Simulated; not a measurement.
# Simulated STM of W(110)-(2x1)-Cl, hollow site, part 2 of 3

What would an STM show on W(110)-(2x1)-Cl, hollow site at several biases?

Plane-wave DFT, PBE, built-in PAW (the session's first sound run).

So far, work function, upper face (eV): step 2 (relaxation) 4.19.

## (3) Band densities for the images

This step: plane-wave DFT, PBE, built-in PAW; Tersoff-Hamann images.

In the Tersoff-Hamann model the current follows the density of the states between the Fermi level and the bias, at the tip's place. That density is a faint tail, so the mesh is dense, empty bands are added and converged tightly, and narrow windows give the spectrum.

input.yaml reads:

```yaml
crystal:
  lattice:
    - [5.4732805519, 0.0, 0.0]
    - [0.9122134253, 2.5801291957, 0.0]
    - [0.0, 0.0, 25.9259188611]
  atoms:
    - { symbol: W, position: [0.0, 0.0, 0.3278572322] }
    - { symbol: W, position: [0.5, 0.0, 0.3278572322] }
    - { symbol: W, position: [0.25, 0.5, 0.4140434708] }
    - { symbol: W, position: [0.75, 0.5, 0.4140434708] }
    - { symbol: W, position: [0.0017675092, 0.0026319292, 0.5010099385] }
    - { symbol: W, position: [0.4999120346, 0.0025707255, 0.5019633879] }
    - { symbol: W, position: [0.2455948992, 0.4913554387, 0.5879718415] }
    - { symbol: W, position: [0.7595278156, 0.5297781419, 0.5862154999] }
    - { symbol: Cl, position: [0.4444801458, 0.8079079148, 0.6604731169] }
kpoints:
  mp_grid: { grid: [12, 24, 1] }
hamiltonian:
  xc: pbe
scf:
  occupations: { method: fermi_dirac, width: 0.05 }
  convergence: { dr2_threshold: 1.0e-09 }
  n_extra_bands: 20
efield:
  axis: 3
  dipole_correction: true
  ramp_position: 0.97
  ramp_width: 0.06
output:
  band_densities:
    - { e_range: [-0.05, 0] }
    - { e_range: [-0.4, 0] }
    - { e_range: [-1.2, 0] }
    - { e_range: [0, 0.05] }
    - { e_range: [0, 0.4] }
    - { e_range: [0, 1.2] }
    - { e_range: [-2.0, -1.8] }
    - { e_range: [-1.8, -1.6] }
    - { e_range: [-1.6, -1.4] }
    - { e_range: [-1.4, -1.2] }
    - { e_range: [-1.2, -1.0] }
    - { e_range: [-1.0, -0.8] }
    - { e_range: [-0.8, -0.6] }
    - { e_range: [-0.6, -0.4] }
    - { e_range: [-0.4, -0.2] }
    - { e_range: [-0.2, 0.0] }
    - { e_range: [0.0, 0.2] }
    - { e_range: [0.2, 0.4] }
    - { e_range: [0.4, 0.6] }
    - { e_range: [0.6, 0.8] }
    - { e_range: [0.8, 1.0] }
    - { e_range: [1.0, 1.2] }
    - { e_range: [1.2, 1.4] }
    - { e_range: [1.4, 1.6] }
    - { e_range: [1.6, 1.8] }
    - { e_range: [1.8, 2.0] }
  band_residual_tolerance: 0.0001
  dos: { projected: true, e_range: [-5, 4] }
  write_potential: true
  write_density: true
  volumetric_format: npy
```

The run is started by

```sh
$ dft run input.yaml --threads 4 --pin off --max-ram 6144MiB --backend cpu --events-out ev --progress --plain --runs-dir out
```

Numbers of over 12 decimals in the logs are rounded to 6 here.

What it wrote:

```text
[...]
Crystal: 9 atoms, lattice volume = 366.120 Å³
Basis set: ecut = 420 eV, 7219 PW (Γ)
Bands: 80, of which v1, the nominal top of the filled ones, is band 60 counted from 1 (59 counted from 0)
Symmetry: 1 space group operations
[...]
k-points: 146 of 288 (time reversal used)
[...]
SCF iter   1: F=—  HF=-84154.371474 eV  |F-HF|=—  |Δ(HF+E_count)|=         —  Δρ=6.75e-3  dr2=1.71e0  ethr=1.77e-3  p=0.035 e·Å  D=1.73e-2 V/Å  ΔV_dip=-0.45 eV  dr2_dipole=6.90e-2  V_vac-E_F(+/−)=4.58/5.03 eV  ⟨swp⟩=8.5  Hψ=55075  notcnv=0  defer=476
[...]
SCF iter  10: F=-84154.297449 eV  HF=-84154.297449 eV  |F-HF|=2.91e-10  |Δ(HF+E_count)|=   1.16e-9  Δρ=2.86e-7  dr2=6.92e-10  ethr=1.00e-12  p=0.055 e·Å  D=2.71e-2 V/Å  ΔV_dip=-0.70 eV  dr2_dipole=2.97e-12  V_vac-E_F(+/−)=4.20/4.90 eV  ⟨swp⟩=18.9  Hψ=51880  notcnv=0
SCF 1 converged in 10 iterations: F = -84154.297449 eV  dr2 = 6.92e-10
[...]
WARN: The output density's exchange-correlation potential varies sharply where the density is thin. Do not read a vacuum level from v_tot or v_xc, or from such a field of the output density. On a cell that repeats whose density bears no net charge and no dipole along the vacuum's axis use v_es (v_loc + v_h of the components); under efield.dipole_correction with no amplitude use v_es + v_field, which holds any externa [...]
SCF converged after 10 iterations
Free energy (F): -84154.297449 eV
[...]
Internal energy: -84154.253161 eV  (E = F + TS)
E sigma→0 (E₀):  -84154.275305 eV
Entropy (-TS):   -0.044287 eV (-4.921 meV/atom)
Fermi energy:    5.548088 eV
Dipole field:    D = 0.027119 V/Å  (p = 0.054869 e·Å, saw-weighted, corrected)
Work function:   Φ+ = 4.2014 eV   Φ− = 4.9045 eV
[...]
--- Band table (eV; the first three rows and the last of 146) ---
  k-point 0: bands = [... 56 lower, 4.4829, 4.8864, 5.4166, 6.0405, 6.3061, 6.3571, 7.2181, 7.3418, ... 16 higher]
  k-point 1: bands = [... 56 lower, 4.4242, 4.9183, 5.3306, 5.8947, 6.1904, 6.3637, 7.0980, 7.1676, ... 16 higher]
  k-point 2: bands = [... 56 lower, 4.4372, 4.9042, 5.1924, 5.5535, 5.7624, 6.4825, 6.7283, 6.9792, ... 16 higher]
  k-point 145: bands = [... 56 lower, 4.6681, 4.6849, 4.8043, 5.3353, 5.6094, 5.9335, 6.1094, 6.6664, ... 16 higher]
--- Band densities, each state counted as filled ---
  window                                       electrons  max residual (eV)  cut levels
  e_range: [-0.05, 0]                           0.305556             6.2e-6           0
  e_range: [-0.4, 0]                            2.388889             6.2e-6           0
  e_range: [-1.2, 0]                            6.701389             6.2e-6           0
  e_range: [0, 0.05]                            0.250000             7.9e-6           0
  e_range: [0, 0.4]                             2.208333             4.8e-5           0
  e_range: [0, 1.2]                             8.340278             4.8e-5           0
  e_range: [-2, -1.8]                           2.194444             2.8e-6           0
  e_range: [-1.8, -1.6]                         1.895833             2.6e-6           0
  e_range: [-1.6, -1.4]                         2.256944             2.5e-6           0
  e_range: [-1.4, -1.2]                         1.513889             2.5e-6           0
  e_range: [-1.2, -1]                           1.236111             2.6e-6           0
  e_range: [-1, -0.8]                           0.923611             2.4e-6           0
  e_range: [-0.8, -0.6]                         1.083333             2.3e-6           0
  e_range: [-0.6, -0.4]                         1.069444             3.0e-6           0
  e_range: [-0.4, -0.2]                         1.298611             3.4e-6           0
  e_range: [-0.2, 0]                            1.090278             6.2e-6           0
  e_range: [0, 0.2]                             1.097222             4.6e-5           0
  e_range: [0.2, 0.4]                           1.111111             4.8e-5           0
  e_range: [0.4, 0.6]                           1.465278             4.7e-5           0
  e_range: [0.6, 0.8]                           1.361111             3.5e-5           0
  e_range: [0.8, 1]                             1.472222             3.4e-5           0
  e_range: [1, 1.2]                             1.833333             3.5e-5           0
  e_range: [1.2, 1.4]                           1.541667             3.4e-5           0
  e_range: [1.4, 1.6]                           2.062500             3.4e-5           0
  e_range: [1.6, 1.8]                           1.715278             3.5e-5           0
  e_range: [1.8, 2]                             1.993056             3.5e-5           0
```

The job ended after 5.3 min (4 threads of Arm Neoverse N1, shared host; peak memory 4.1 GiB).

This step gave:

```
energy at zero smearing        : -84154.2753 eV
work function, upper face      : 4.201 eV
work function, lower face      : 4.905 eV
dipole along the normal        : 0.05487 e·Å
decay constant at -0.05 V      : 1.222 Å⁻¹
decay constant at -0.4 V       : 1.237 Å⁻¹
decay constant at -1.2 V       : 1.253 Å⁻¹
decay constant at +0.05 V      : 1.193 Å⁻¹
decay constant at +0.4 V       : 1.191 Å⁻¹
decay constant at +1.2 V       : 1.102 Å⁻¹
step between the vacuum levels : -0.7031 eV
```

Tip height over the top atom over a1 and a2. Constant current at the density 9.633e-08 e/Å^3, sample bias +0.4 V.

Values in Å, 12 rows by 16 columns, each cell a mean:
```
4.74 4.85 4.95 5.05 5.13 5.17 5.19 5.19 5.15 5.09 5.02 4.92 4.79 4.69 4.64 4.65
4.74 4.85 4.96 5.05 5.13 5.17 5.19 5.19 5.15 5.10 5.02 4.92 4.79 4.69 4.64 4.65
4.74 4.85 4.96 5.05 5.13 5.17 5.19 5.19 5.16 5.10 5.02 4.93 4.80 4.69 4.64 4.65
4.74 4.85 4.95 5.05 5.13 5.17 5.19 5.19 5.16 5.10 5.03 4.93 4.80 4.70 4.64 4.65
4.74 4.85 4.95 5.05 5.13 5.17 5.19 5.19 5.16 5.11 5.03 4.93 4.81 4.70 4.64 4.65
4.74 4.84 4.95 5.04 5.12 5.17 5.19 5.19 5.16 5.11 5.03 4.94 4.81 4.71 4.65 4.65
4.74 4.84 4.95 5.04 5.12 5.17 5.19 5.19 5.16 5.10 5.03 4.94 4.81 4.71 4.65 4.65
4.74 4.84 4.95 5.04 5.12 5.16 5.19 5.18 5.15 5.10 5.03 4.93 4.81 4.71 4.65 4.65
4.74 4.84 4.95 5.04 5.12 5.16 5.18 5.18 5.15 5.10 5.02 4.93 4.80 4.71 4.65 4.65
4.74 4.84 4.95 5.04 5.12 5.16 5.18 5.18 5.15 5.09 5.02 4.92 4.80 4.70 4.64 4.65
4.74 4.85 4.95 5.04 5.12 5.16 5.18 5.18 5.15 5.09 5.02 4.92 4.79 4.70 4.64 4.65
4.74 4.85 4.95 5.04 5.12 5.17 5.19 5.18 5.15 5.09 5.01 4.92 4.79 4.69 4.64 4.65
```
Columns: a1 from 0 to 0.95; rows upwards: a2 from 0 to 0.95.

Tip height over the top atom over a1 and a2. Constant current at the density 1.214e-05 e/Å^3, sample bias -0.4 V.

Ten even steps from '0' (2.44 Å) to '9' (3.30 Å):
```
01356789998875321000
02356889999875421000
02356899999875421000
02356899999876421000
01356899999876421000
01356899999876421000
01356899999876431000
01346789999986531000
01246789999986531000
01246789999886531000
01245789999876531000
01245789999876531000
01245788999876531000
01245788998876431000
01245788998876431000
01245788998876421000
01246788988875421000
01346788998765421000
01346789998765421000
01356789998865321000
```
Columns: a1 from 0 to 0.95; rows upwards: a2 from 0 to 0.95.

Tip height over the top atom over a1 and a2. Constant current at the density 2.114e-05 e/Å^3, sample bias -1.2 V.

Ten even steps from '_' (2.53 Å) to '@' (3.30 Å):
```
__..--==**##%%@@@@@@%%##**==--..________
__..--++**##%%@@@@@@%%##**++--..________
__..--++**##%%@@@@@@@@%%**++--..________
__..--++**%%@@@@@@@@@@%%##++--..________
__..--++**%%@@@@@@@@@@%%##++--::________
__..--++**%%@@@@@@@@@@%%##++==::..______
__..--==**##%%@@@@@@@@%%##**==::..______
__..::==**##%%@@@@@@@@%%##**==::..______
__..::==**##%%@@@@@@@@%%##**==::..______
__..::==++##%%@@@@@@@@%%##**==::..______
__..::==++##%%@@@@@@@@%%##**==--..______
____::--++##%%%%@@@@@@%%##**==--..______
____::--++**##%%@@@@@@%%##**==::..______
____::--++**##%%@@@@%%%%##**==::..______
____::--++**##%%%%%%%%%%##++==::..______
____::--++**##%%%%%%%%##**++==::..______
__..::==++**##%%%%%%%%##**++--::..______
__..::==++##%%%%%%%%%%##**++--::..______
__..::==**##%%%%%%%%%%##**++--::________
__..--==**##%%%%@@%%%%##**==--..________
```
Columns: a1 from 0 to 0.95; rows upwards: a2 from 0 to 0.95.

Tip height over the top atom over a1 and a2. Constant current at the density 1.411e-07 e/Å^3, sample bias -1.2 V.

Values in Å, 12 rows by 16 columns, each cell a mean:
```
4.79 4.88 4.97 5.04 5.11 5.15 5.17 5.16 5.13 5.08 5.00 4.92 4.81 4.74 4.71 4.72
4.79 4.88 4.97 5.05 5.12 5.15 5.17 5.17 5.13 5.08 5.01 4.92 4.81 4.74 4.71 4.72
4.79 4.88 4.97 5.05 5.12 5.16 5.18 5.17 5.14 5.08 5.01 4.92 4.82 4.74 4.71 4.72
4.79 4.88 4.97 5.05 5.12 5.16 5.18 5.17 5.14 5.09 5.02 4.93 4.82 4.74 4.70 4.72
4.79 4.87 4.96 5.04 5.12 5.16 5.18 5.17 5.14 5.09 5.02 4.93 4.82 4.75 4.71 4.72
4.78 4.87 4.96 5.04 5.11 5.15 5.17 5.17 5.14 5.09 5.02 4.94 4.83 4.75 4.71 4.71
4.78 4.87 4.95 5.04 5.11 5.15 5.17 5.17 5.14 5.09 5.02 4.94 4.83 4.75 4.71 4.71
4.78 4.86 4.95 5.03 5.11 5.15 5.17 5.17 5.14 5.09 5.02 4.94 4.83 4.75 4.71 4.71
4.78 4.87 4.95 5.03 5.10 5.14 5.16 5.16 5.13 5.08 5.02 4.93 4.83 4.75 4.71 4.72
4.79 4.87 4.95 5.03 5.10 5.14 5.16 5.16 5.13 5.08 5.01 4.93 4.82 4.75 4.71 4.72
4.79 4.87 4.96 5.04 5.11 5.14 5.16 5.16 5.13 5.08 5.01 4.92 4.82 4.75 4.71 4.72
4.79 4.88 4.96 5.04 5.11 5.15 5.16 5.16 5.13 5.07 5.00 4.92 4.82 4.74 4.71 4.72
```
Columns: a1 from 0 to 0.95; rows upwards: a2 from 0 to 0.95.

Density over a1 and a2. Constant height 5 Å over the top atom, sample bias -0.4 V.

Values in units of 1e-7 e/Å³, 12 rows by 16 columns, each cell a mean:
```
0.5 0.6 0.8 1.0 1.2 1.3 1.4 1.3 1.2 1.1 0.9 0.7 0.5 0.5 0.4 0.4
0.5 0.6 0.8 1.0 1.2 1.3 1.4 1.4 1.2 1.1 0.9 0.7 0.5 0.5 0.4 0.4
0.5 0.6 0.8 1.0 1.2 1.3 1.4 1.4 1.3 1.1 0.9 0.7 0.5 0.5 0.4 0.4
0.5 0.6 0.8 1.0 1.2 1.3 1.4 1.4 1.3 1.1 0.9 0.7 0.6 0.5 0.4 0.4
0.5 0.6 0.8 1.0 1.2 1.3 1.4 1.4 1.3 1.1 0.9 0.7 0.6 0.5 0.4 0.4
0.5 0.6 0.8 1.0 1.2 1.3 1.4 1.4 1.3 1.1 0.9 0.7 0.6 0.5 0.4 0.4
0.5 0.6 0.8 1.0 1.2 1.3 1.4 1.4 1.3 1.1 0.9 0.7 0.6 0.5 0.4 0.4
0.5 0.6 0.8 0.9 1.1 1.3 1.3 1.3 1.2 1.1 0.9 0.7 0.6 0.5 0.4 0.4
0.5 0.6 0.8 0.9 1.1 1.3 1.3 1.3 1.2 1.1 0.9 0.7 0.6 0.5 0.4 0.4
0.5 0.6 0.8 1.0 1.1 1.3 1.3 1.3 1.2 1.1 0.9 0.7 0.6 0.5 0.4 0.4
0.5 0.6 0.8 1.0 1.1 1.3 1.3 1.3 1.2 1.1 0.9 0.7 0.5 0.5 0.4 0.4
0.5 0.6 0.8 1.0 1.2 1.3 1.3 1.3 1.2 1.1 0.9 0.7 0.5 0.5 0.4 0.4
```
Columns: a1 from 0 to 0.95; rows upwards: a2 from 0 to 0.95.

The local density of states 4 A over the top atom by energy, zero at the Fermi level; values in e/(Å³ eV):

```csv
energy (eV),mean over the cell,over Cl (atom 9),over W (atom 7)
-1.90,3.6e-7,6.6e-7,4.3e-7
-1.70,3.9e-7,6.6e-7,4.4e-7
-1.50,4.8e-7,8.3e-7,5.7e-7
-1.30,3.7e-7,5.9e-7,4.4e-7
-1.10,4.4e-7,5.9e-7,5.4e-7
-0.90,4.4e-7,5.1e-7,4.9e-7
-0.70,7.2e-7,1.1e-6,9.3e-7
-0.50,1.8e-6,3.6e-6,2.5e-6
-0.30,2.4e-6,4.1e-6,2.9e-6
-0.10,2.7e-6,5.0e-6,3.8e-6
-0.03,2.1e-6,3.6e-6,2.7e-6
0.03,2.7e-6,5.0e-6,4.2e-6
0.10,2.7e-6,4.9e-6,3.8e-6
0.30,2.5e-6,4.3e-6,3.0e-6
0.50,3.0e-6,4.8e-6,3.5e-6
0.70,3.5e-6,5.1e-6,3.4e-6
0.90,5.9e-6,8.9e-6,6.2e-6
1.10,8.4e-6,1.2e-5,9.5e-6
1.30,6.3e-6,9.1e-6,7.4e-6
1.50,9.3e-6,1.3e-5,1.0e-5
1.70,1.1e-5,1.5e-5,1.2e-5
1.90,2.4e-5,3.4e-5,2.7e-5
```

States from 0 to 0.4 eV. Table of planar mean of the window's density by height over the top atom:

```csv
height over the top atom (Å),planar mean of the window's density (e/Å³)
1.50,3.8e-4
1.75,2.1e-4
2.00,1.2e-4
2.25,6.6e-5
2.50,3.7e-5
2.75,2.0e-5
3.00,1.1e-5
3.25,6.2e-6
3.50,3.4e-6
3.75,1.9e-6
4.00,1.0e-6
4.25,5.7e-7
4.50,3.1e-7
4.75,1.7e-7
5.00,9.6e-8
5.25,5.4e-8
5.50,3.0e-8
5.75,1.7e-8
6.00,9.4e-9
6.25,5.3e-9
6.50,3.1e-9
6.75,1.8e-9
7.00,1.1e-9
```

Projected DOS per atom over height of the atomic layer and energy from the Fermi level. Layers: W2 W2 W2 W2 Cl from below.

Values in states/eV, 22 rows by 5 columns, each cell a mean:
```
1.47 1.76 1.92 1.74 0.26
1.41 1.36 1.41 1.51 0.25
1.43 1.18 1.14 1.45 0.23
1.07 1.17 0.99 1.20 0.19
1.07 1.12 1.06 1.12 0.17
1.08 0.98 0.97 1.06 0.16
1.01 0.76 0.71 0.87 0.13
1.00 0.59 0.54 0.73 0.12
0.87 0.43 0.40 0.76 0.12
0.97 0.40 0.44 0.88 0.16
0.96 0.34 0.35 0.69 0.10
1.14 0.46 0.42 0.78 0.10
1.87 0.87 0.81 1.16 0.19
1.56 0.98 1.07 1.30 0.29
1.12 1.12 1.10 1.21 0.47
1.38 1.28 1.32 1.29 0.45
1.27 1.65 1.45 1.05 0.30
0.77 1.38 1.53 0.83 0.26
0.54 0.69 0.80 0.67 0.48
0.58 0.68 0.84 0.92 0.67
1.08 1.16 1.11 0.84 0.59
0.53 1.01 0.89 0.49 0.43
```
Columns: height of the atomic layer (Å) from 8.5 to 17.1 (not evenly spaced); rows upwards: energy from the Fermi level (eV) from -4.97 to 3.15.

Band density in the ca plane at fractional y = 0.000, with atoms of W within 0.2 Å of it.

Values in units of 1e-3 Å⁻³, 8 rows by 16 columns, each cell a mean:
```
7.2 2.5 0.5 1.0 3.0 1.8 0.9 1.9 1.1 0.2 0.0 0.0 0.0 0.0 0.0 0.0
3.0 1.2 0.8 0.6 1.3 1.0 0.8 2.2 1.2 0.2 0.0 0.0 0.0 0.0 0.0 0.0
4.8 1.8 0.7 0.7 2.1 2.4 1.1 1.9 0.7 0.1 0.0 0.0 0.0 0.0 0.0 0.0
8.1 3.2 0.4 1.1 3.3 3.1 1.5 1.4 0.5 0.5 0.1 0.0 0.0 0.0 0.0 0.0
8.7 2.1 0.4 0.8 3.3 2.7 1.4 1.5 1.1 1.6 0.2 0.0 0.0 0.0 0.0 0.0
3.5 1.2 0.6 0.5 2.6 1.8 0.9 1.7 0.8 0.9 0.1 0.0 0.0 0.0 0.0 0.0
4.0 1.1 0.6 0.7 1.8 2.0 0.7 2.0 0.7 0.1 0.0 0.0 0.0 0.0 0.0 0.0
6.7 2.4 0.4 1.0 2.5 2.5 0.8 1.9 1.0 0.1 0.0 0.0 0.0 0.0 0.0 0.0
```
Columns run along c (16.0 Å, from fractional 0.32 to 0.93 of the cell), rows up along a (5.5 Å). Atoms in or near the plane, at fractional coordinates: W at (0.33, 0.00), W at (0.33, 0.50), W at (0.50, 0.00), W at (0.50, 0.50).

Band density in the ca plane at fractional y = 0.000, with atoms of W within 0.2 Å of it.

Ten steps, logarithmic in the rise over the least value, from '0' (0.000 Å⁻³) to '9' (0.068 Å⁻³), each cell a mean:
```
89986424555777776556666543110000000000000000
99875444455677765566776543110000000000000000
87654455444456655557887643110000000000000000
87555555433455554457887642100000000000000000
87655554444567655567887532110000000000000000
99975444445678766667876433211000000000000000
99986423456787776667764454321100000000000000
89986423456887776667763576532100000000000000
99975433445678776567753677643100000000000000
88765544444577765567752677643100000000000000
87655555444466654467764455432100000000000000
87654555444456654457765433221000000000000000
88765444555567765456765432110000000000000000
99975434555677775445665432100000000000000000
89986423556777775445665532100000000000000000
```
Columns run along c (16.0 Å, from fractional 0.32 to 0.93 of the cell), rows up along a (5.5 Å). Atoms in or near the plane, at fractional coordinates: W at (0.33, 0.00), W at (0.33, 0.50), W at (0.50, 0.00), W at (0.50, 0.50).

Band density in the ca plane at fractional y = 0.000, with atoms of W within 0.2 Å of it.

Values in Å⁻³, 8 rows by 16 columns, each cell a mean:
```
0.15 0.05 0.01 0.02 0.06 0.05 0.02 0.05 0.03 0.00 0.00 0.00 0.00 0.00 0.00 0.00
0.08 0.02 0.03 0.02 0.03 0.03 0.02 0.09 0.04 0.00 0.00 0.00 0.00 0.00 0.00 0.00
0.10 0.03 0.02 0.02 0.04 0.04 0.04 0.09 0.02 0.00 0.00 0.00 0.00 0.00 0.00 0.00
0.15 0.06 0.01 0.02 0.08 0.07 0.04 0.05 0.01 0.01 0.00 0.00 0.00 0.00 0.00 0.00
0.16 0.05 0.01 0.02 0.07 0.06 0.03 0.03 0.03 0.04 0.00 0.00 0.00 0.00 0.00 0.00
0.08 0.02 0.02 0.01 0.03 0.03 0.02 0.04 0.01 0.02 0.00 0.00 0.00 0.00 0.00 0.00
0.10 0.03 0.02 0.02 0.04 0.03 0.02 0.04 0.01 0.00 0.00 0.00 0.00 0.00 0.00 0.00
0.14 0.05 0.01 0.02 0.07 0.06 0.02 0.03 0.02 0.00 0.00 0.00 0.00 0.00 0.00 0.00
```
Columns run along c (16.0 Å, from fractional 0.32 to 0.93 of the cell), rows up along a (5.5 Å). Atoms in or near the plane, at fractional coordinates: W at (0.33, 0.00), W at (0.33, 0.50), W at (0.50, 0.00), W at (0.50, 0.50).

By hand: a state at energy E under a flat barrier decays with κ = 0.512 √(barrier in eV) Å⁻¹. For the window at +0.05 V the mean barrier is 4.20 − (+0.03) = 4.18 eV, so κ = 1.05 Å⁻¹ for states at the zone centre; the fit gives 1.19 Å⁻¹. It is larger, as for states with momentum along the surface, which decay faster.

Over the biases and setpoints the corrugation runs from 0.36 to 1.1 Å.

(Part 2 of 3 ends here.)

[Logs are printed without paths, hosts, clocks, repeated set-up lines and the standing remarks that a program may print on its own settings, such as how far it seeks lower states.]

[Hosts, paths, dates, database ids (printed as entryN), source tags and the programs' standing remarks are cut or masked in the printed files.]
